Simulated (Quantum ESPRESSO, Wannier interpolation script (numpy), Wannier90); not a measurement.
# 1T ReFCl monolayer: intrinsic spin Hall effect, part 2 of 3

How well does 1T ReFCl monolayer turn a charge current into a spin current?

Quantum ESPRESSO and Wannier90; PBE, plane waves, spinors with spin–orbit coupling; Wannier interpolation.

So far. Step 3 (Relaxation): Over 8 geometries the lattice constant goes from 3.157 to 3.176 Å and the thickness between the outer atoms from 2.85 to 2.82 Å; the total force ends at 0.010 eV/Å. Step 4 (Self-consistent run): The moments are lost.

### 8. Wannier90

Level of this step: PBE plane-wave DFT on spinors with spin-orbit coupling, PseudoDojo norm-conserving fully relativistic potentials; Wannier functions (Wannier90).

The subspace is chosen for smoothness across the zone with the frozen states kept; with no localisation steps the functions are the projections of the trial orbitals on that subspace.

Input file w.win:

```
num_wann = 28
num_bands = 94
exclude_bands = 1-8
dis_win_max = 23.91
dis_froz_max = 4.28
dis_num_iter = 100
dis_conv_tol = 1e-7
dis_mix_ratio = 0.8
num_iter = 0
conv_tol = 1e-6
conv_window = 4
num_print_cycles = 50
guiding_centres = true
spinors = true
spn_formatted = true
write_u_matrices = true
begin projections
f=-0.000000,-0.000000,0.498295:s;d
f=0.333333,0.666667,0.591500:s;p
f=0.666667,0.333333,0.410205:s;p
end projections
begin unit_cell_cart
ang
 3.17634481 0.00000000 0.00000000
 -1.58817241 2.75079530 0.00000000
 0.00000000 0.00000000 15.58000000
end unit_cell_cart
begin atoms_frac
Re -0.00000000 -0.00000000 0.49829504
F 0.33333333 0.66666667 0.59150005
Cl 0.66666667 0.33333333 0.41020492
end atoms_frac
mp_grid = 5 5 1
begin kpoints
 0.0000000000 0.0000000000 0.0000000000
 0.0000000000 0.2000000000 0.0000000000
 0.0000000000 0.4000000000 0.0000000000
 ... (the rest of the uniform mesh)
end kpoints
```

Run with:

```bash
$ OMP_NUM_THREADS=1 mpirun -n 4 wannier90.x w > wannier90.out
```

The log of the run:

```text
[excerpt: banners, tables of k-points and intermediate centres left out]
                                    SYSTEM
                                    ------
                              Lattice Vectors (Ang)
                    a_1     3.176345   0.000000   0.000000
                    a_2    -1.588172   2.750795   0.000000
                    a_3     0.000000   0.000000  15.580000
                   Unit Cell Volume:     136.12985  (Ang^3)
                        Reciprocal-Space Vectors (Ang^-1)
                    b_1     1.978118   1.142067  -0.000000
                    b_2     0.000000   2.284134   0.000000
                    b_3     0.000000  -0.000000   0.403285
 *----------------------------------------------------------------------------*
 |   Site       Fractional Coordinate          Cartesian Coordinate (Ang)     |
 +----------------------------------------------------------------------------+
 | re   1   0.00000   0.00000   0.49830   |    0.00000   0.00000   7.76344    |
 | f    1   0.33333   0.66667   0.59150   |   -0.00000   1.83386   9.21557    |
 | cl   1   0.66667   0.33333   0.41020   |    1.58817   0.91693   6.39099    |
 *----------------------------------------------------------------------------*
                                ------------
[... cut ...]
  WF centre and spread   10  (  0.000000,  0.037489,  7.675326 )     1.53767604
  WF centre and spread   11  ( -0.000000, -0.037668,  7.675329 )     1.53746750
  WF centre and spread   12  ( -0.000000, -0.037695,  7.675327 )     1.53766794
  WF centre and spread   13  ( -0.000014,  1.833872,  9.202516 )     0.49373044
  WF centre and spread   14  ( -0.000014,  1.833872,  9.202520 )     0.49369286
  WF centre and spread   15  ( -0.000000,  1.833864,  9.192736 )     0.57332136
  WF centre and spread   16  ( -0.000000,  1.833864,  9.192735 )     0.57332934
  WF centre and spread   17  (  0.000011,  1.838189,  9.184242 )     0.58191616
  WF centre and spread   18  (  0.000011,  1.838183,  9.184250 )     0.58188750
  WF centre and spread   19  ( -0.000001,  1.829477,  9.184243 )     0.58191424
  WF centre and spread   20  ( -0.000001,  1.829484,  9.184251 )     0.58188559
  WF centre and spread   21  (  1.588187,  0.916923,  6.405723 )     0.93280094
  WF centre and spread   22  (  1.588187,  0.916923,  6.405727 )     0.93289007
  WF centre and spread   23  (  1.588173,  0.916931,  6.338786 )     1.51063127
  WF centre and spread   24  (  1.588173,  0.916931,  6.338844 )     1.51097646
  WF centre and spread   25  (  1.588159,  0.911417,  6.404953 )     1.30237846
  WF centre and spread   26  (  1.588159,  0.911412,  6.404983 )     1.30249642
  WF centre and spread   27  (  1.588173,  0.922640,  6.404953 )     1.30239149
  WF centre and spread   28  (  1.588173,  0.922645,  6.404983 )     1.30250945
  Sum of centres and spreads ( 12.705387, 22.003633,218.129443 )    35.89191302
         Spreads (Ang^2)       Omega I      =    27.475749661
        ================       Omega D      =     0.223696535
                               Omega OD     =     8.192466853
    Final Spread (Ang^2)       Omega Total  =    35.891913049
 Writing checkpoint file w.chk... done
 *---------------------------------------------------------------------------*
 |                               PLOTTING                                    |
 *---------------------------------------------------------------------------*
 *===========================================================================*
 *===========================================================================*
 All done: wannier90 exiting
```

Wannier90's subspace iteration was stopped at its cap, which is common practice; the check of the interpolation is the first test of the model.

This step gave:

```
gauge-invariant spread : 27.48 Å²
diagonal spread        : 0.2237 Å²
off-diagonal spread    : 8.192 Å²
total spread           : 35.89 Å²
```

### 9. Check of the interpolation

Before any sum the model is held against the path.

Input file w.win:

```
(the same file with)
geninterp = true
```

Run with:

```bash
$ OMP_NUM_THREADS=1 postw90.x w > geninterp.out
```

The log of the run:

```text
[excerpt: banners, tables of k-points and intermediate centres left out]
                                    SYSTEM
                                    ------
                              Lattice Vectors (Ang)
                    a_1     3.176345   0.000000   0.000000
                    a_2    -1.588172   2.750795   0.000000
                    a_3     0.000000   0.000000  15.580000
                   Unit Cell Volume:     136.12985  (Ang^3)
                        Reciprocal-Space Vectors (Ang^-1)
                    b_1     1.978118   1.142067  -0.000000
                    b_2     0.000000   2.284134   0.000000
                    b_3     0.000000  -0.000000   0.403285
 *----------------------------------------------------------------------------*
 |   Site       Fractional Coordinate          Cartesian Coordinate (Ang)     |
 +----------------------------------------------------------------------------+
 | re   1   0.00000   0.00000   0.49830   |    0.00000   0.00000   7.76344    |
 | f    1   0.33333   0.66667   0.59150   |   -0.00000   1.83386   9.21557    |
 | cl   1   0.66667   0.33333   0.41020   |    1.58817   0.91693   6.39099    |
 *----------------------------------------------------------------------------*
 *-------------------------------- POSTW90 -----------------------------------*
 |  Number of Wannier Functions               :                28             |
 |  Number of electrons per state             :                 1             |
 |  Scissor shift applied to conduction bands :             0.000             |
 |  Number of valence bands                   :       not defined             |
 |  Fermi energy (eV)                         :             0.000             |
 |  Output verbosity (1=low, 5=high)          :                 1             |
[... cut ...]
 *----------------------------------------------------------------------------*
 *----------------------------------------------------------------------------*
 *------------------------Generic Band Interpolation--------------------------*
 |  Compute Properties at given k-points      :                 T             |
 |  Calculate band gradients                  :                 F             |
 |  Write data into a single file             :                 T             |
 *----------------------------------------------------------------------------*
 *---------------------------------- K-MESH ----------------------------------*
 +----------------------------------------------------------------------------+
 |                    Distance to Nearest-Neighbour Shells                    |
 |                    ------------------------------------                    |
 |          Shell             Distance (Ang^-1)          Multiplicity         |
 |          -----             -----------------          ------------         |
 +----------------------------------------------------------------------------+
 | The b-vectors are chosen automatically                                     |
 | The following shells are used:                       1,  2                 |
 +----------------------------------------------------------------------------+
 |                        Shell   # Nearest-Neighbours                        |
 |                        -----   --------------------                        |
 |                          1               2                                 |
 |                          2               6                                 |
 +----------------------------------------------------------------------------+
 | Completeness relation is fully satisfied [Eq. (B1), PRB 56, 12847 (1997)]  |
 +----------------------------------------------------------------------------+
 |                  b_k Vectors (Ang^-1) and Weights (Ang^2)                  |
 |                  ----------------------------------------                  |
 |            No.         b_k(x)      b_k(y)      b_k(z)        w_b           |
 |            ---        --------------------------------     --------        |
 +----------------------------------------------------------------------------+
 |                           b_k Directions (Ang^-1)                          |
 |                           -----------------------                          |
 |            No.           x           y           z                         |
 |            ---        --------------------------------                     |
 +----------------------------------------------------------------------------+
 Reading restart information from file w.chk :
 written on   at 00:57:35 ... done
 *---------------------------------------------------------------------------*
 |                      Generic Band Interpolation routines                  |
 *---------------------------------------------------------------------------*
 |                                All done.                                  |
 *---------------------------------------------------------------------------*
 *===========================================================================*
 *===========================================================================*
 All done: postw90 exiting
```

Wannier model against the run's bands. Electronic bands along the path, in eV, zero at the Fermi level; # counts the bands kept:

```
  point     #8     #9    #10    #11   #12   #13   #14   #15
      Γ  -1.99  -1.99  -1.63  -1.63  0.74  0.74  0.81  0.81
halfway  -1.63  -1.17  -1.03  -0.74  0.36  0.69  1.17  1.34
      M  -0.01   0.00   0.46   0.46  1.46  1.47  1.89  1.89
halfway  -0.70  -0.31  -0.15   0.19  0.96  1.13  2.16  2.38
      K  -1.28  -0.99  -0.78  -0.56  0.72  0.88  2.39  2.62
halfway  -2.07  -1.81  -0.55  -0.09  0.67  0.83  1.01  1.22
      Γ  -1.99  -1.99  -1.63  -1.63  0.74  0.74  0.81  0.81
```

The same for DFT:

```
point     #8     #9    #10    #11   #12   #13   #14   #15
    Γ  -1.99  -1.99  -1.63  -1.63  0.74  0.74  0.81  0.81
    M   0.07   0.07   0.55   0.55  1.43  1.43  1.53  1.53
    K  -1.29  -0.96  -0.84  -0.63  0.76  0.94  2.59  2.76
    Γ  -1.99  -1.99  -1.63  -1.63  0.74  0.74  0.81  0.81
```

Read from the output:

- miss along the path near the Fermi energy, r.m.s.: 0.0447 eV
- miss along the path near the Fermi energy, largest: 0.2163 eV

[end of part 2 of 3]

[Logs and program files are shortened in this print: banners, set-up blocks, solver, clock and traceback lines can be left out without a mark of their own.]

[Logs are printed without paths, hosts, clocks, repeated set-up lines and the standing remarks that a program may print on its own settings, such as how far it seeks lower states.]

[Hosts, paths, dates, database ids (printed as entryN), source tags and the programs' standing remarks are cut or masked in the printed files.]

[Where a cell is said to come from a database of computed structures, the database is the Materials Project.]

[Lattice constants of own cells that a recipe calls measured were typed without a cited source.]

[This study's Quantum ESPRESSO runs used version 7.5.]
